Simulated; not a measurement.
Two G0W0 runs on CF (chair monolayer).

The cell holds 4 atoms: 2 C and 2 F. Its edges and angles: a = 2.578 Å, b = 2.578 Å, c = 29.600 Å, α = 90.0°, β = 90.0°, γ = 120.0°. Vacuum lies along c.

```xyz
4
Lattice="2.5780 0.0000 0.0000 -1.2890 2.2327 0.0000 0.0000 0.0000 29.6000" Properties=species:S:1:pos:R:3
C     0.0000    1.4884   15.0467
C     1.2890    0.7442   14.5533
F     0.0000    1.4884   16.4102
F     1.2890    0.7442   13.1898
```

The structure was relaxed with PBEsol-D3(BJ). The runs that relaxed it are not among those shown.

The first (start PBEsol, 6×6×1 mesh, 136 empty bands, screening to 50 eV, PAW set soft_1 files; 8 threads of Arm Neoverse V1, shared host) gave, on its mesh: starting gap 3.08 eV, G0W0 gap 6.74 eV, mean of 1 + 4πα/V (set by the cell height) 1.33, 5.5 s.

The second gave: starting gap 3.08 eV, G0W0 gap 7.11 eV, mean of 1 + 4πα/V (set by the cell height) 1.33, 3.5 s.

What was changed in the input? Choose among start, files, mesh, bands and cutoff, frequency model or another key.

Changed: empty bands from 136 to 57 and screening cutoff (eV) from 50.0 to 28. The starting gap stayed, which rules out the functional and points to the GW step. Other changes could give like numbers; this is the one that was made.

Limits: not at the basis limit; coarse mesh for a sheet.

[Paths, hosts, dates, memory and timing lines, banners, echoed tables and standing remarks are left out of the program output.]

[Logs are printed without paths, hosts, clocks, repeated set-up lines and the standing remarks that a program may print on its own settings, such as how far it seeks lower states.]

[Runs of the session that timed out or met a known fault of the program may be left out.]

[Cells called generated may have been cut or substituted from an entry of the Crystallography Open Database or the Materials Project.]

[Hosts, paths, dates, database ids (printed as entryN), source tags and the programs' standing remarks are cut or masked in the printed files.]
